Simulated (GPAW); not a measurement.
# O K-edge XANES of Sr2Ti2O5 (Cmmm), part 2 of 5

How do site, polarisation and core hole shape the O K edge of Sr2Ti2O5 (Cmmm)?

GPAW 26.7.0; X-ray absorption from dipole matrix elements to empty bands, plane-wave PAW LDA+U.

So far. Step 2 (The field without a hole): The mesh shows no gap, so the system is treated as a metal and the core electron is put at the Fermi level (neutral cell). Step 3 (Spectrum without a core hole, O atom 5): Main maxima below 24 eV (height): 1.4 eV (1.55), 3.3 eV (1.56), 5.2 eV (1.90), 8.8 eV (0.87), 12.3 eV (1.61) and 19.5 eV (0.84).

### 4. Spectrum without a core hole, O atom 6

Without a hole the spectrum is the empty density of states of the right symmetry on the absorber, weighted by matrix elements. It needs only the small cell and serves as the baseline. The data set with a hole of occupation 0 only carries the core orbital.

The absorber has 2 Ti at 1.98 Å (bent, 169°, site symmetry 2mm).

Contents of xas.py:

```python
import numpy as np
from ase import Atoms
from ase.parallel import parprint, paropen
from gpaw import GPAW, PW, FermiDirac, Mixer, MixerDif, setup_paths
from gpaw.test import gen
setup_paths.insert(0, '.')
gen('O', name='nch1s', xcname='LDA', corehole=(1, 0, 0), write_xml=True)
from gpaw.mpi import world
world.barrier()

atoms = Atoms('Sr2Ti2O5',
    cell=[[3.90773, -3.975337, 0],
     [3.90773, 3.975337, 0],
     [0, 0, 3.940037]],
    scaled_positions=[[0.246496, 0.753504, 0],
     [0.753504, 0.246496, 0],
     [0.249601, 0.249601, 0.5],
     [0.750399, 0.750399, 0.5],
     [0, 0, 0.5],
     [0.274803, 0.274803, 0],
     [0.725197, 0.725197, 0],
     [0.5, 0, 0.5],
     [0, 0.5, 0.5]],
    pbc=True)
atoms.calc = calc = GPAW(legacy_gpaw=True, mode=PW(500, force_complex_dtype=True), xc='LDA', setups={'Ti': ':d,3', 5: 'nch1s'},
    kpts={'size': (6, 6, 9), 'gamma': True}, occupations=FermiDirac(0.1),
    charge=0, mixer=Mixer(0.05, 8, 50), maxiter=150,
    convergence={'density': 0.0001, 'eigenstates': 1e-6}, txt='scf.txt')
energy = atoms.get_potential_energy() + calc.get_reference_energy()
ef = calc.get_fermi_level()
out = dict(energy=energy, fermi=ef, forces=atoms.get_forces().tolist())
parprint(f'all-electron energy {energy:.4f} eV, Fermi level {ef:.4f} eV')
ev = np.array([[calc.get_eigenvalues(k, s) for k in range(len(calc.get_ibz_k_points()))] for s in range(calc.get_number_of_spins())])
out['homo'], out['lumo'], out['counts'] = ev[ev < ef].max(), ev[ev > ef].min(), sorted(set((ev < ef).sum((0, 2)).tolist()))
out['filled'] = (ev[:, 0] < ef).sum(1).tolist()

from ase.units import Ha
from gpaw.xas import dipole_matrix_elements
nb = int(calc.get_number_of_electrons() / 2) + 86
top, nb = nb, nb + 8 + nb // 12
nscf = calc.fixed_density(kpts={'size': (4, 4, 5), 'gamma': True}, nbands=nb,
    convergence={'bands': top, 'eigenstates': 5e-3}, maxiter=60, txt='nscf.txt')
cell = atoms.cell.array
ops = [cell.T @ U.T @ np.linalg.inv(cell.T) for U in nscf.wfs.kd.symmetry.op_scc]
E = np.arange(-25, 34, 0.1)
fwhm = np.interp(E, [4, 25], [0.9, 3.5])
Y, X, zero, highest = 0, 0, 1e9, 1e9
for spin in range(nscf.get_number_of_spins()):
    wfs = nscf.wfs
    mine = wfs.bd.get_slice()  # this rank's bands
    A = dipole_matrix_elements(wfs.setups[5])
    eps = np.zeros((wfs.kd.nibzkpts, nb))
    d = np.zeros((3, A.shape[1], wfs.kd.nibzkpts, nb), complex)
    for kpt in wfs.kpt_u:
        if kpt.s == spin and 5 in kpt.P_ani:
            eps[kpt.k, mine] = kpt.eps_n * Ha
            d[:, :, kpt.k, mine] = (kpt.weight * wfs.nspins / 2) ** 0.5 * np.inner(A, kpt.P_ani[5])
    world.sum(eps)
    world.sum(d)
    T = np.einsum('amkn,bmkn->abkn', d, d.conj()).real
    T = sum(np.einsum('ai,ijkn,bj->abkn', R, T, R) for R in ops) / len(ops)
    empty = eps > ef
    zero, highest = min(zero, eps[empty].min()), min(highest, eps[:, top - 1].min())
    lines = [(eps, T, empty)] if spin == 0 else lines + [(eps, T, empty)]
for eps, T, empty in lines:
    f = np.einsum('aakn->akn', T).reshape(3, -1)
    x = eps.ravel() - zero
    w = np.interp(x, E, fwhm) / 2.35482
    g = np.exp(-0.5 * ((E[:, None] - x) / w) ** 2) / (w * (2 * np.pi) ** 0.5)
    Y = Y + (f * empty.ravel()) @ g.T
    X = X + (f * ~empty.ravel()) @ g.T
out.update(E=E.round(2).tolist(), xas=Y.tolist(), xes=X.tolist(), zero=zero, valid=highest - zero, nk=len(eps), nb=nb)
for i in range(0, len(E), 10):
    parprint(f'{E[i]:7.2f}', *(f'{v:10.3e}' for v in Y[:, i]))
import json
with paropen('out.json', 'w') as f:
    json.dump(out, f)
```

Command:

```sh
$ OMP_NUM_THREADS=1 mpirun -n 4 gpaw python xas.py
```

Numbers of over 12 decimals in the logs are rounded to 6 here.

The program printed:

```text
Input parameters:
  convergence: {density: 0.0001,
                eigenstates: 1e-06}
  kpts: {gamma: True,
         size: (6, 6, 9)}
  maxiter: 150
  mixer: {backend: pulay,
          beta: 0.05,
          method: separate,
          nmaxold: 8,
          weight: 50}
  mode: {ecut: 500.0,
         force_complex_dtype: True,
         name: pw}
  occupations: {fixmagmom: False,
                name: fermi-dirac,
[...]
*p    :     0.662075
*d    :     0.000000
--------------------------------

Diagonalizing with gridspacing h=0.050

state   all-electron     PAW
-------------------------------
2s:      -0.872866    -0.873954
2p:      -0.337925    -0.341740
*d:                    0.050276
*f:                    0.077289
-------------------------------
all-electron energy -229349.9531 eV, Fermi level 8.2591 eV
[...]
32.00  7.319e-05  9.190e-05  6.966e-05
  33.00  6.648e-05  9.200e-05  8.241e-05
[key lines of the parts left out:]
Converged after 23 iterations.
Dipole moment: (-0.000000, -0.000000, -0.000000) |e|*Ang
Free energy:    -69.094634
Fermi level: 8.25914
```

Wall time 1.9 min (4 MPI ranks of Intel Xeon Platinum 8488C (Sapphire Rapids), shared host); peak memory 0.38 GiB.

The O K spectrum, O atom 6, no core hole (energy from the lowest empty level; intensity scaled to a mean of 1 over the first 20 eV; polarised curves are means over the symmetry-equivalent atoms):

| E (eV) | isotropic | ε ∥ x | ε ∥ y | ε ∥ z |
| --- | --- | --- | --- | --- |
| -2.0 | 0.00 | 0.00 | 0.00 | 0.00 |
| -1.4 | 0.00 | 0.00 | 0.00 | 0.00 |
| -0.8 | 0.01 | 0.01 | 0.00 | 0.01 |
| -0.2 | 0.15 | 0.23 | 0.09 | 0.13 |
| 0.4 | 0.60 | 1.02 | 0.59 | 0.19 |
| 1.0 | 1.26 | 2.20 | 1.28 | 0.32 |
| 1.6 | 1.76 | 2.72 | 2.32 | 0.23 |
| 2.2 | 0.90 | 1.43 | 1.05 | 0.21 |
| 2.8 | 0.56 | 0.71 | 0.21 | 0.76 |
| 3.4 | 1.00 | 1.06 | 0.38 | 1.56 |
| 4.0 | 1.49 | 1.63 | 1.00 | 1.86 |
| 4.6 | 1.91 | 1.43 | 1.44 | 2.85 |
| 5.2 | 2.16 | 1.42 | 1.50 | 3.56 |
| 5.8 | 1.83 | 1.98 | 1.91 | 1.60 |
| 6.4 | 1.52 | 2.02 | 2.10 | 0.43 |
| 7.0 | 0.93 | 1.18 | 1.43 | 0.20 |
| 7.6 | 0.62 | 0.68 | 0.95 | 0.23 |
| 8.2 | 0.55 | 0.50 | 0.77 | 0.38 |
| 8.8 | 0.59 | 0.55 | 0.76 | 0.47 |
| 9.4 | 0.74 | 0.68 | 0.85 | 0.69 |
| 10.0 | 0.93 | 0.72 | 0.91 | 1.15 |
| 10.6 | 1.07 | 0.69 | 0.92 | 1.60 |
| 11.2 | 1.14 | 0.73 | 0.90 | 1.77 |
| 11.8 | 1.18 | 0.89 | 0.90 | 1.74 |
| 12.4 | 1.19 | 1.01 | 0.88 | 1.68 |
| 13.0 | 1.08 | 0.95 | 0.78 | 1.50 |
| 13.6 | 0.86 | 0.75 | 0.62 | 1.21 |
| 14.2 | 0.68 | 0.54 | 0.52 | 0.99 |
| 14.8 | 0.60 | 0.40 | 0.51 | 0.88 |
| 15.4 | 0.59 | 0.36 | 0.60 | 0.82 |
| 16.0 | 0.64 | 0.39 | 0.77 | 0.77 |
| 16.6 | 0.72 | 0.47 | 0.94 | 0.75 |
| 17.2 | 0.80 | 0.59 | 1.05 | 0.76 |
| 17.8 | 0.84 | 0.72 | 1.04 | 0.75 |
| 18.4 | 0.83 | 0.85 | 0.96 | 0.69 |
| 19.0 | 0.80 | 0.94 | 0.87 | 0.59 |
| 19.6 | 0.74 | 0.97 | 0.78 | 0.48 |
| 20.2 | 0.68 | 0.92 | 0.71 | 0.40 |
| 20.8 | 0.61 | 0.83 | 0.64 | 0.35 |
| 21.4 | 0.55 | 0.74 | 0.59 | 0.32 |
| 22.0 | 0.51 | 0.69 | 0.55 | 0.30 |
| 22.6 | 0.49 | 0.66 | 0.52 | 0.30 |
| 23.2 | 0.48 | 0.66 | 0.50 | 0.30 |
| 23.8 | 0.48 | 0.67 | 0.48 | 0.30 |
| 24.4 | 0.49 | 0.69 | 0.47 | 0.31 |
| 25.0 | 0.51 | 0.71 | 0.47 | 0.33 |
| 25.6 | 0.53 | 0.74 | 0.49 | 0.36 |
| 26.2 | 0.56 | 0.77 | 0.52 | 0.40 |
| 26.8 | 0.59 | 0.78 | 0.54 | 0.46 |
| 27.4 | 0.62 | 0.79 | 0.57 | 0.52 |
| 28.0 | 0.65 | 0.79 | 0.59 | 0.58 |
| 28.6 | 0.67 | 0.78 | 0.63 | 0.62 |
| 29.2 | 0.70 | 0.78 | 0.68 | 0.64 |
| 29.8 | 0.72 | 0.79 | 0.74 | 0.64 |
| 30.4 | 0.76 | 0.80 | 0.82 | 0.65 |
| 31.0 | 0.79 | 0.81 | 0.90 | 0.67 |
| 31.6 | 0.83 | 0.81 | 0.97 | 0.71 |

Main maxima below 24 eV (height): 1.5 eV (1.79), 5.1 eV (2.17), 12.2 eV (1.20) and 18.0 eV (0.84). 

The same matrix elements for filled bands give the O K emission of O atom 6 (ground-state approximation; energy from the lowest empty level, largest value 1):

| E (eV) | emission |
| --- | --- |
| -24.00 | 0.00 |
| -23.25 | 0.00 |
| -22.50 | 0.00 |
| -21.75 | 0.00 |
| -21.00 | 0.00 |
| -20.25 | 0.00 |
| -19.50 | 0.00 |
| -18.75 | 0.00 |
| -18.00 | 0.00 |
| -17.25 | 0.00 |
| -16.50 | 0.00 |
| -15.75 | 0.00 |
| -15.00 | 0.00 |
| -14.25 | 0.00 |
| -13.50 | 0.00 |
| -12.75 | 0.00 |
| -12.00 | 0.00 |
| -11.25 | 0.00 |
| -10.50 | 0.00 |
| -9.75 | 0.00 |
| -9.00 | 0.00 |
| -8.25 | 0.00 |
| -7.50 | 0.12 |
| -6.75 | 0.55 |
| -6.00 | 0.84 |
| -5.25 | 0.95 |
| -4.50 | 0.81 |
| -3.75 | 0.76 |
| -3.00 | 0.19 |
| -2.25 | 0.01 |
| -1.50 | 0.00 |
| -0.75 | 0.02 |
| 0.00 | 0.01 |
| 0.75 | 0.00 |
| 1.50 | 0.00 |
| 2.25 | 0.00 |
| 3.00 | 0.00 |

Emission maxima: -5.6 eV (1.00) and -4.0 eV (0.87).

### 5. Supercell without a hole, the energy reference

The photon energy needs a difference of total energies, so the cell and mesh of the coming hole run are first run without a hole.

Contents of scf.py:

```python
import numpy as np
from ase import Atoms
from ase.parallel import parprint, paropen
from gpaw import GPAW, PW, FermiDirac, Mixer, MixerDif, setup_paths
from gpaw.test import gen
setup_paths.insert(0, '.')
gen('O', name='nch1s', xcname='LDA', corehole=(1, 0, 0), write_xml=True)
from gpaw.mpi import world
world.barrier()

atoms = Atoms('Sr4Ti4O10',
    cell=[[3.90773, -3.975337, 3.940037],
     [3.90773, 3.975337, 3.940037],
     [-3.90773, 3.975337, 3.940037]],
    scaled_positions=[[0.746496, 0.753504, 0.5],
     [0.246496, 0.753504, 0],
     [0.253504, 0.246496, 0.5],
     [0.753504, 0.246496, 0],
     [0.25, 0.249601, 0.000399],
     [0.75, 0.249601, 0.500399],
     [0.25, 0.750399, 0.499601],
     [0.75, 0.750399, 0.999601],
     [0.25, 0, 0.25],
     [0.75, 0, 0.75],
     [0, 0.274803, 0.725197],
     [0.5, 0.274803, 0.225197],
     [0, 0.725197, 0.274803],
     [0.5, 0.725197, 0.774803],
     [0.5, 0, 0],
     [0, 0, 0.5],
     [0, 0.5, 0],
     [0.5, 0.5, 0.5]],
    pbc=True)
atoms.calc = calc = GPAW(legacy_gpaw=True, mode=PW(500, force_complex_dtype=True), xc='LDA', setups={'Ti': ':d,3', 8: 'nch1s'},
    kpts={'size': (3, 3, 3), 'gamma': True}, occupations=FermiDirac(0.1),
    charge=0, mixer=Mixer(0.05, 8, 50), maxiter=150,
    convergence={'density': 0.0001, 'eigenstates': 1e-6}, txt='scf.txt')
energy = atoms.get_potential_energy() + calc.get_reference_energy()
ef = calc.get_fermi_level()
out = dict(energy=energy, fermi=ef, forces=atoms.get_forces().tolist())
parprint(f'all-electron energy {energy:.4f} eV, Fermi level {ef:.4f} eV')
ev = np.array([[calc.get_eigenvalues(k, s) for k in range(len(calc.get_ibz_k_points()))] for s in range(calc.get_number_of_spins())])
out['homo'], out['lumo'], out['counts'] = ev[ev < ef].max(), ev[ev > ef].min(), sorted(set((ev < ef).sum((0, 2)).tolist()))
out['filled'] = (ev[:, 0] < ef).sum(1).tolist()
import json
with paropen('out.json', 'w') as f:
    json.dump(out, f)
```

Command:

```sh
$ OMP_NUM_THREADS=1 mpirun -n 4 gpaw python scf.py
```

The program printed:

```text
Input parameters:
  convergence: {density: 0.0001,
                eigenstates: 1e-06}
  kpts: {gamma: True,
         size: (3, 3, 3)}
  maxiter: 150
  mixer: {backend: pulay,
          beta: 0.05,
          method: separate,
          nmaxold: 8,
          weight: 50}
  mode: {ecut: 500.0,
         force_complex_dtype: True,
         name: pw}
  occupations: {fixmagmom: False,
                name: fermi-dirac,
[...]
2s(2) :    -0.872866     1.079797
*s    :     0.127134
2p(4) :    -0.337925     0.876472
*p    :     0.662075
*d    :     0.000000
--------------------------------

Diagonalizing with gridspacing h=0.050

state   all-electron     PAW
-------------------------------
2s:      -0.872866    -0.873954
2p:      -0.337925    -0.341740
*d:                    0.050276
*f:                    0.077289
-------------------------------
all-electron energy -458699.8996 eV, Fermi level 8.2541 eV
[key lines of the parts left out:]
Converged after 23 iterations.
Dipole moment: (0.000000, -0.000000, -0.000000) |e|*Ang
Free energy:   -138.178121
Fermi level: 8.25411
```

Elapsed: 67 s, on 4 MPI ranks; peak memory 0.36 GiB; 4.4 min of CPU time.

Reference energy: -458699.900 eV with the cores included.

[end of part 2 of 5]

[Banner, clock and machine lines of the logs are left out without a mark of their own.]

[Logs are printed without paths, hosts, clocks, repeated set-up lines and the standing remarks that a program may print on its own settings, such as how far it seeks lower states.]

[Hosts, paths, dates, database ids (printed as entryN), source tags and the programs' standing remarks are cut or masked in the printed files.]

[Lists of maxima count a maximum above −3 eV only where it reaches 4 % of the highest in the window and stands out from its surroundings by 2 % of it (1.5 % where it reaches 55 %); shoulders and weaker maxima are passed over, and of the rest the first, up to two pre-edge ones and the few strongest are named.]
